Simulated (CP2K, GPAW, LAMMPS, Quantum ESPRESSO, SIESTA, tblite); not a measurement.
## Finding the fault: CP2K, amorphous carbon (123 atoms)

Program: CP2K 2026.2, a calculation on a cell of 123 C, 11.2 Å³ an atom.

input.inp reads:

```
&GLOBAL
  PROJECT cell
  RUN_TYPE ENERGY_FORCE
  PRINT_LEVEL LOW
&END GLOBAL
&FORCE_EVAL
  METHOD QS
  STRESS_TENSOR ANALYTICAL
  &DFT
    BASIS_SET_FILE_NAME BASIS_MOLOPT_UZH
    POTENTIAL_FILE_NAME POTENTIAL_UZH
    &MGRID
      CUTOFF 450
      REL_CUTOFF 50
    &END MGRID
    &QS
      EPS_DEFAULT 1.0E-12
    &END QS
    &SCF
      SCF_GUESS ATOMIC
      EPS_SCF 1.0E-06
      MAX_SCF 50
      ADDED_MOS 55
      &DIAGONALIZATION
        ALGORITHM STANDARD
      &END DIAGONALIZATION
      &SMEAR ON
        METHOD FERMI_DIRAC
        ELECTRONIC_TEMPERATURE [K] 580
      &END SMEAR
      &MIXING
        METHOD DIRECT_P_MIXING
        ALPHA 0.8
      &END MIXING
      &PRINT
        &RESTART OFF
        &END RESTART
      &END PRINT
    &END SCF
    &XC
      &XC_FUNCTIONAL PBE
      &END XC_FUNCTIONAL
    &END XC
    &PRINT
      &MULLIKEN ON
      &END MULLIKEN
      &HIRSHFELD ON
        SHAPE_FUNCTION DENSITY
      &END HIRSHFELD
      &MO ON
        EIGENVALUES T
        OCCUPATION_NUMBERS T
        MO_INDEX_RANGE 235 258
        &EACH
          QS_SCF 0
        &END EACH
        ADD_LAST NUMERIC
      &END MO
    &END PRINT
  &END DFT
  &SUBSYS
    &CELL
      A 11.14320 0.00000 0.00000
      B 0.00000 11.14320 0.00000
      C 0.00000 0.00000 11.14320
    &END CELL
    &TOPOLOGY
      COORD_FILE_NAME structure.xyz
      COORD_FILE_FORMAT XYZ
    &END TOPOLOGY
    &KIND C
      BASIS_SET DZVP-MOLOPT-PBE-GTH-q4
      POTENTIAL GTH-PBE-q4
    &END KIND
  &END SUBSYS
  &PRINT
    &FORCES ON
    &END FORCES
    &STRESS_TENSOR ON
    &END STRESS_TENSOR
  &END PRINT
&END FORCE_EVAL
```

structure.xyz reads:

```xyz
123

C 6.30627 7.78497 6.99659
C 0.80153 5.44590 9.11536
C 5.25146 7.17265 3.66099
C 10.37911 7.91524 0.80833
C 8.61124 4.97700 6.10959
C 4.53227 8.09353 10.86885
C 1.80910 6.13857 9.91544
C 5.17914 4.66265 3.16979
C 3.56371 3.85477 9.04293
C 7.98522 1.03353 6.02112
[... 109 atom lines left out ...]
C 10.00303 9.61346 8.35818
C 4.92050 6.08107 2.76663
C 7.32732 0.37898 0.58959
C 3.37840 9.76880 9.16584
```

Started as:

```console
$ OMP_NUM_THREADS=1 mpirun -np 4 cp2k.psmp -i input.inp > output.txt
```

Numbers of over 12 decimals in the logs are rounded to 6 here.

What it wrote:

```text
CP2K| version string:                                       CP2K version 2026.2
 CP2K| Input file name                                                 input.inp
 GLOBAL| Basis set file name                                    BASIS_MOLOPT_UZH
 GLOBAL| Potential file name                                       POTENTIAL_UZH
 GLOBAL| Run type                                                   ENERGY_FORCE
 GLOBAL| Total number of message passing processes                             4
 GLOBAL| Number of threads for this process                                    1
 TOTAL NUMBERS AND MAXIMUM NUMBERS
  Total number of            - Atomic kinds:                                   1
                             - Atoms:                                        123
                             - Shell sets:                                   123
                             - Shells:                                       615
                             - Primitive Cartesian functions:                615
                             - Cartesian basis functions:                   1722
                             - Spherical basis functions:                   1599
  Maximum angular momentum of- Orbital basis functions:                        2
                             - Local part of the GTH pseudopotential:          2
                             - Non-local part of the GTH pseudopotential:      0
 SCF PARAMETERS         Density guess:                                    ATOMIC
                        max_scf:                                              50
                        eps_scf:                                        1.00E-06
                        added MOs                                        55    0
                        Mixing method:                           DIRECT_P_MIXING
                        Smear method:                                FERMI_DIRAC
                        Electronic temperature [K]:                        580.0
                        Electronic temperature [a.u.]:                  1.84E-03
                        Accuracy threshold:                             1.00E-10
 Extrapolation method: initial_guess
 Number of electrons:                                                        492
 Number of occupied orbitals:                                                246
 Number of molecular orbitals:                                               301
 Number of orbital functions:                                               1599
 Number of independent orbital functions:                                   1599
 SCF WAVEFUNCTION OPTIMIZATION
  Step     Update method    Convergence         Total energy    Change
     1 P_Mix/Diag. 0.80E+00     0.73944610      -700.6986000243 -7.01E+02
     2 P_Mix/Diag. 0.80E+00     1.58779819      -696.3495712825  4.35E+00
     3 P_Mix/Diag. 0.80E+00     5.06986493      -672.3183223993  2.40E+01
[...]
49 P_Mix/Diag. 0.80E+00    14.17261478      1509.5019107547 -3.24E+02
    50 P_Mix/Diag. 0.80E+00    14.17090278      1833.5278795141  3.24E+02
  Leaving inner SCF loop after reaching    50 steps.
  Electronic density on regular grids:       -492.0000000000        0.0000000000
  Core density on regular grids:              491.9999999996       -0.0000000004
  Total charge density on r-space grids:       -0.0000000004
  Total charge density g-space grids:          -0.0000000004
  Overlap energy of the core charge distribution:               1.19971e-05
  Self energy of the core charge distribution:              -1639.801167
  Core Hamiltonian energy:                                    978.315986
  Hartree energy:                                            2763.660729
  Exchange-correlation energy:                               -268.645886
  Electronic entropic energy:                                  -0.00109557
  Fermi energy:                                                -5.982224
  Total energy:                                              1833.527880
  Total energy (extrapolated to T->0):                       1833.528427
 *   ___                                                                       *
 *  /   \                                                                      *
 * [ABORT]                                                                     *
 *  \___/     SCF run NOT converged. To continue the calculation regardless,   *
 *    |             please set the keyword IGNORE_CONVERGENCE_FAILURE.         *
 *  O/|                                                                        *
 * /| |                                                                        *
```

It took 5.5 min on 4 MPI ranks of Arm Neoverse V1, shared host; peak memory 2.5 GiB.

Banners, paths, timers and routine set-up lines are dropped from the logs unmarked, and long logs keep their key lines alone; longer cuts are marked.

**Question.** What is wrong with this input?

Mixing far too strong: mixer DIRECT_P_MIXING and mixing weight 0.8.

The run ended unconverged.

[Also dropped from logs without a mark: logging warnings of Python, and SIESTA's first energy breakdown and zero terms.]

[Logs are printed without paths, hosts, clocks, repeated set-up lines and the standing remarks that a program may print on its own settings, such as how far it seeks lower states.]

[Hosts, paths, dates, database ids (printed as entryN), source tags and the programs' standing remarks are cut or masked in the printed files.]

[This study's Quantum ESPRESSO runs used version 7.5.]
